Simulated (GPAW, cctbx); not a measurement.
# What do these deviations say about the bonding?

ScTlAg2Cl6, Fm-3m (no. 225), a = 10.8908 Å, b = 10.8908 Å, c = 10.8908 Å, α = 90.00°, β = 90.00°, γ = 90.00°.

```csv
atom,mult.,x,y,z
Tl1,4,1/2,0,0
Ag1,8,1/4,3/4,3/4
Sc1,4,0,0,0
Cl1,24,0,0,0.7726
```

The cell comes from substitution in a known structure type and wasn't matched to any measured phase.

Absolute values of the static structure factors of the conventional cell from DFT (PBE, GPAW) against free spherical atoms, in electrons:

| hkl | d (Å) | free atoms | crystal |
| --- | --- | --- | --- |
| 111 | 6.288 | 182.00 | 181.23 |
| 020 | 5.445 | 157.79 | 161.23 |
| 022 | 3.850 | 600.63 | 597.73 |
| 131 | 3.284 | 238.69 | 239.20 |
| 222 | 3.144 | 276.94 | 279.76 |
| 040 | 2.723 | 939.94 | 942.19 |
| 133 | 2.498 | 280.70 | 281.77 |
| 042 | 2.435 | 114.87 | 114.63 |
| 242 | 2.223 | 520.06 | 520.44 |
| 333 | 2.096 | 315.36 | 316.58 |

**Question.** Which way does charge move, and which reflections show it best?

Project each element's phase sum on the total phase. |F| rises if density moves to atoms that scatter in phase and falls if it moves to atoms that scatter against it; the rule is for low angles, since changes of shape take over beyond. Where all elements are in phase the terms compete, and the compactness of the donor's and the acceptor's density matters too.

| hkl | Tl in phase | Ag in phase | Sc in phase | Cl in phase | change (e) | (%) |
| --- | --- | --- | --- | --- | --- | --- |
| 111 | +4.0 | 0.0 | -4.0 | -3.4 | -0.77 | -0.4 |
| 020 | +4.0 | -8.0 | +4.0 | +8.3 | +3.44 | +2.2 |
| 022 | +4.0 | +8.0 | +4.0 | -7.4 | -2.90 | -0.5 |
| 131 | +4.0 | 0.0 | -4.0 | +1.0 | +0.51 | +0.2 |
| 222 | -4.0 | +8.0 | -4.0 | +23.0 | +2.82 | +1.0 |
| 040 | +4.0 | +8.0 | +4.0 | +22.7 | +2.25 | +0.2 |
| 133 | +4.0 | 0.0 | -4.0 | +5.5 | +1.07 | +0.4 |
| 042 | +4.0 | -8.0 | +4.0 | +7.1 | -0.24 | -0.2 |

Low-angle reflections that set elements apart and change by more than 0.05 e: 111, 020, 022, 131, 222, 133 and 042. The signs fit a gain of density on Cl and a loss on Tl, Ag and Sc, apart from 042. The best witness is 020, +2.2 %, where Cl enters with +8.3. The real-space density agrees: Voronoi charges Tl +0.16, Ag +0.58, Sc +0.26, Cl -0.26 e. The shortest bond, Sc–Cl, has Δρ = +0.09 e/Å³ at its midpoint, on a slope that rises towards one atom.

Measured cost of the runs behind these results (ScTlAg2Cl6), on shared hosts:

| program | run | level | atoms | k-mesh | cutoff | hardware | wall time |
| --- | --- | --- | --- | --- | --- | --- | --- |
| GPAW | relaxation | PBE | 10 | 3×3×3 | 570 eV | 4 MPI ranks of Arm Neoverse N1 | 7.5 min |
| GPAW | SCF and density | PBE | 10 | 3×3×3 | 450 eV | 4 MPI ranks of Arm Neoverse N1 | 48 s |
| cctbx | structure factors | – | – | – | – | 1 thread of Arm Neoverse N1 | 0.95 s |

Each time is that of one step. Some steps read the files of earlier runs, which need not all be listed here.

[Outputs are excerpts: Python notices, other lines and further rows are left out; steps that failed or that the build refused (PBEsol, TPSS) are not shown.]

[Logs are printed without paths, hosts, clocks, repeated set-up lines and the standing remarks that a program may print on its own settings, such as how far it seeks lower states.]
